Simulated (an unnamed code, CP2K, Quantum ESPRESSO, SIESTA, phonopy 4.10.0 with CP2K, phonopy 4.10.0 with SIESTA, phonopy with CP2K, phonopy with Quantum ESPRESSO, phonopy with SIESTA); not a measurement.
# SiTe (F-43m): frozen phonons in the unit cell, part 2 of 2

Aim: the zone-centre modes of SiTe (F-43m) from the forces on displaced atoms, in more than one program.

Quantum ESPRESSO 7.5; DFT PBE, plane waves, GBRV ultrasoft pseudopotentials (first level; the others are named where they enter).

So far. Step 5 (Force constants by phonopy, Quantum ESPRESSO PBE (own …): The lowest optical mode at Γ lies at 179 cm⁻¹. Step 6 (Displaced cells, CP2K PBE DZVP-MOLOPT-SR-GTH): The largest force component is 0.038 eV/Å.

The structure was built from a prototype and need not be the compound's stable phase.

## 7. From forces to phonons, CP2K PBE DZVP-MOLOPT-SR-GTH

Level of this step: DFT PBE, Gaussian and plane waves, DZVP-MOLOPT-SR-GTH basis, GTH pseudopotentials (phonopy 4.10.0 with CP2K).

File phonons.py:

```python
import numpy as np
import phonopy

ph = phonopy.load('phonopy_disp.yaml', produce_fc=False, is_nac=False)
f = np.load('forces.npy')
ph.forces = f - f.mean(axis=1, keepdims=True)
ph.produce_force_constants()
ph.symmetrize_force_constants()
ph.run_qpoints([[0, 0, 0]])
print('THz', np.round(ph.qpoints.frequencies[0], 3))
ph.set_irreps([0, 0, 0], degeneracy_tolerance=0.05)
ph.show_irreps()
```

Run with:

```
$ python phonons.py
```

Log:

```text
THz [-0.    -0.     0.     5.372  5.372  5.372]

-------------------------------
  Irreducible representations
-------------------------------
q-point: [0. 0. 0.]
Point group: -43m
Point group at q-point: -43m

Original rotation matrices:

     1         2         3         4         5         6
 --------  --------  --------  --------  --------  --------
  1  0  0   0  1  0   0  0  1  -1 -1 -1  -1 -1 -1   1  0  0
  0  1  0   0  0  1  -1 -1 -1   1  0  0   0  0  1  -1 -1 -1
  0  0  1  -1 -1 -1   1  0  0   0  1  0   0  1  0   0  0  1

     7         8         9        10        11        12
 --------  --------  --------  --------  --------  --------
  0  1  0   0  0  1  -1 -1 -1   1  0  0   0  1  0   0  0  1
  1  0  0   0  1  0   1  0  0   0  1  0   0  0  1  -1 -1 -1
 -1 -1 -1   1  0  0   0  0  1  -1 -1 -1   1  0  0   0  1  0

    13        14        15        16        17        18
 --------  --------  --------  --------  --------  --------
  1  0  0   0  1  0   0  0  1  -1 -1 -1   0  1  0   0  0  1
 -1 -1 -1   1  0  0   0  1  0   0  0  1  -1 -1 -1   1  0  0
  0  1  0   0  0  1  -1 -1 -1   1  0  0   0  0  1  -1 -1 -1

    19        20        21        22        23        24
 --------  --------  --------  --------  --------  --------
 -1 -1 -1   1  0  0   0  0  1  -1 -1 -1   1  0  0   0  1  0
  0  1  0   0  0  1   1  0  0   0  1  0   0  0  1  -1 -1 -1
  1  0  0   0  1  0   0  1  0   0  0  1  -1 -1 -1   1  0  0

Transformation matrix:

 0.000  0.500  0.500
-0.500 -0.500  0.000
 0.500 -0.000  0.500

Rotation matrices after transformation matrix:

     E        S4        C2        S4        C2        sgd
 --------  --------  --------  --------  --------  --------
  1  0  0   0  1  0  -1  0  0   0 -1  0   1  0  0   0  1  0
  0  1  0  -1  0  0   0 -1  0   1  0  0   0 -1  0   1  0  0
  0  0  1   0  0 -1   0  0  1   0  0 -1   0  0 -1   0  0  1

    C2        sgd       C3        sgd       C3        S4
 --------  --------  --------  --------  --------  --------
 -1  0  0   0 -1  0   0  0  1   0  0 -1   0  0  1   0  0 -1
  0  1  0  -1  0  0   1  0  0   0  1  0  -1  0  0   0 -1  0
  0  0 -1   0  0  1   0  1  0  -1  0  0   0 -1  0   1  0  0

    C3        sgd       C3        S4        C3        S4
 --------  --------  --------  --------  --------  --------
  0  0 -1   0  0  1   0  0 -1   0  0  1   0  1  0  -1  0  0
  1  0  0   0  1  0  -1  0  0   0 -1  0   0  0  1   0  0 -1
  0 -1  0   1  0  0   0  1  0  -1  0  0   1  0  0   0  1  0

    C3        sgd       C3        sgd       C3        S4
 --------  --------  --------  --------  --------  --------
  0 -1  0   1  0  0   0 -1  0   1  0  0   0  1  0  -1  0  0
  0  0  1   0  0 -1   0  0 -1   0  0  1   0  0 -1   0  0  1
 -1  0  0   0 -1  0   1  0  0   0  1  0  -1  0  0   0 -1  0

Character table:

  1 (  -0.000): T2
    ( 3,   0.0) ( 1, 180.0) ( 1, 180.0) ( 1, 180.0) ( 1, 180.0) ( 1,   0.0)
    ( 1, 180.0) ( 1,   0.0) ( 0,   0.0) ( 1,   0.0) ( 0,   0.0) ( 1, 180.0)
    ( 0,   0.0) ( 1,   0.0) ( 0,   0.0) ( 1, 180.0) ( 0,   0.0) ( 1, 180.0)
    ( 0,   0.0) ( 1,   0.0) ( 0,   0.0) ( 1,   0.0) ( 0,   0.0) ( 1, 180.0)

  4 (   5.372): T2
    ( 3,   0.0) ( 1, 180.0) ( 1, 180.0) ( 1, 180.0) ( 1, 180.0) ( 1,   0.0)
    ( 1, 180.0) ( 1,   0.0) ( 0,   0.0) ( 1,   0.0) ( 0,   0.0) ( 1, 180.0)
    ( 0,   0.0) ( 1,   0.0) ( 0,   0.0) ( 1, 180.0) ( 0,   0.0) ( 1, 180.0)
    ( 0,   0.0) ( 1,   0.0) ( 0,   0.0) ( 1,   0.0) ( 0,   0.0) ( 1, 180.0)
```

Numbers from this step:

- highest optical zone-centre mode (no LO-TO term): 179.2 cm⁻¹
- lowest optical zone-centre mode: 179.2 cm⁻¹

No LO-TO term; unit eigenvectors of the mass-weighted matrix. The modes at Γ (shares of kinetic energy by element, %):

| mode | frequency (cm⁻¹) | symmetry | Si % | Te % |
| --- | --- | --- | --- | --- |
| 1 | 0.0 | T2 | 18 | 82 |
| 2 | 0.0 | T2 | 18 | 82 |
| 3 | 0.0 | T2 | 18 | 82 |
| 4 | 179.2 | T2 | 82 | 18 |
| 5 | 179.2 | T2 | 82 | 18 |
| 6 | 179.2 | T2 | 82 | 18 |

The highest optical mode goes from 179.3 cm⁻¹ in the first level to 179.2 cm⁻¹ in the same cell.

## 8. Side by side: Quantum ESPRESSO PBE GBRV ultrasoft 40 (own cell) and CP2K PBE DZVP-MOLOPT-SR-GTH 800

Modes are matched by rank at each shared wavevector, so modes of unlike symmetry can be paired where their order differs.

Numbers from this step:

```
root-mean-square difference : 0.12 cm⁻¹
largest difference          : 0.12 cm⁻¹
```

Mode numbers are those of the first run; the acoustic modes at Γ are left out. Frequencies side by side, by row:

```
q (reciprocal lattice)  mode  Quantum ESPRESSO PBE GBRV ultrasoft 40 (own cell) (cm⁻¹)  CP2K PBE DZVP-MOLOPT-SR-GTH 800 (cm⁻¹)
                 0 0 0     4                                                     179.3                                   179.2
                 0 0 0     5                                                     179.3                                   179.2
                 0 0 0     6                                                     179.3                                   179.2
```

The largest difference on the solved modes is 0.12 cm⁻¹, 0.067 % of the first level's highest frequency.

## 9. All levels side by side

Results are set side by side.

Optical modes at the zone centre, no LO-TO term. Levels:

```
                                            level  volume (Å³/atom)  highest (cm⁻¹)  median (cm⁻¹)  lowest optical (cm⁻¹)  imaginary modes
Quantum ESPRESSO PBE GBRV ultrasoft 40 (own cell)             35.18           179.3          179.3                  179.3                0
                  CP2K PBE DZVP-MOLOPT-SR-GTH 800             35.18           179.2          179.2                  179.2                0
```

The highest mode spans 179.2 to 179.3 cm⁻¹ over the rows.

## 10. Results

```
space group after relaxation                                                       : F-43m
highest and lowest optical mode, Quantum ESPRESSO PBE GBRV ultrasoft 40 (own cell) : 179 and 179 cm⁻¹
highest and lowest optical mode, CP2K PBE DZVP-MOLOPT-SR-GTH 800                   : 179 and 179 cm⁻¹
highest optical zone-centre mode (no LO-TO term) (first level)                     : 179.3 cm⁻¹
```

With Quantum ESPRESSO PBE the optical modes of SiTe at the zone centre lie at 179 cm⁻¹, so it is stable at Γ. In the first level's cell, CP2K PBE DZVP-MOLOPT-SR-GTH 800 misses Quantum ESPRESSO PBE GBRV ultrasoft 40 by 0.067 % of its highest frequency (root mean square). Where modes are paired by rank, a crossing of modes can hide larger changes than these shares show. Run on this crystal but set aside and not shown: SIESTA PBE SZP (a faulty published potential; it missed the first level by 21 % in the root mean square); SIESTA PBE DZP (a faulty published potential; it missed the first level by 5.2 % in the root mean square); SIESTA PBE SZP (a faulty published potential; it missed the first level by 22 % in the root mean square). No row of the table has an imaginary mode at the zone centre; other wavevectors were not solved. Left out of this account: PBE with numerical atomic orbitals (DZP), PseudoDojo NC converted to PSML, since a potential file or the pair correction is known to be faulty here; PBE with numerical atomic orbitals (SZP), PseudoDojo NC converted to PSML, since a potential file or the pair correction is known to be faulty here. What is said of the levels holds for those shown. These are harmonic frequencies at zero temperature: anharmonic shifts and linewidths and thermal expansion are left out. Spin-orbit coupling is left out, which can matter for the heavy elements here. The functional closes or nearly closes the gap here, so the crystal was run with smearing as for a metal, whatever it is in nature. The structure is a hypothetical one, built on a prototype. The electrons are smeared by 0.0999611 eV in the forces, which acts like an electron temperature; in a metal or semimetal, modes can move by several per cent with it and with the k mesh.

Measured cost of this study's runs, whether or not they are used above (PBE, SiTe, 2 atoms), all on 4 threads of Intel Xeon at 2.50GHz (Skylake/Cascade Lake), shared host:

| program | run | k-mesh | cutoff | basis | supercell | wall time |
| --- | --- | --- | --- | --- | --- | --- |
| unnamed code | SCF | 6×6×6 | 420 eV | – | – | 4 s |

[Host names and launcher messages were left out of these logs when they were recorded.]

[Logs are printed without paths, hosts, clocks, repeated set-up lines and the standing remarks that a program may print on its own settings, such as how far it seeks lower states.]

[Hosts, paths, dates, database ids (printed as entryN), source tags and the programs' standing remarks are cut or masked in the printed files.]
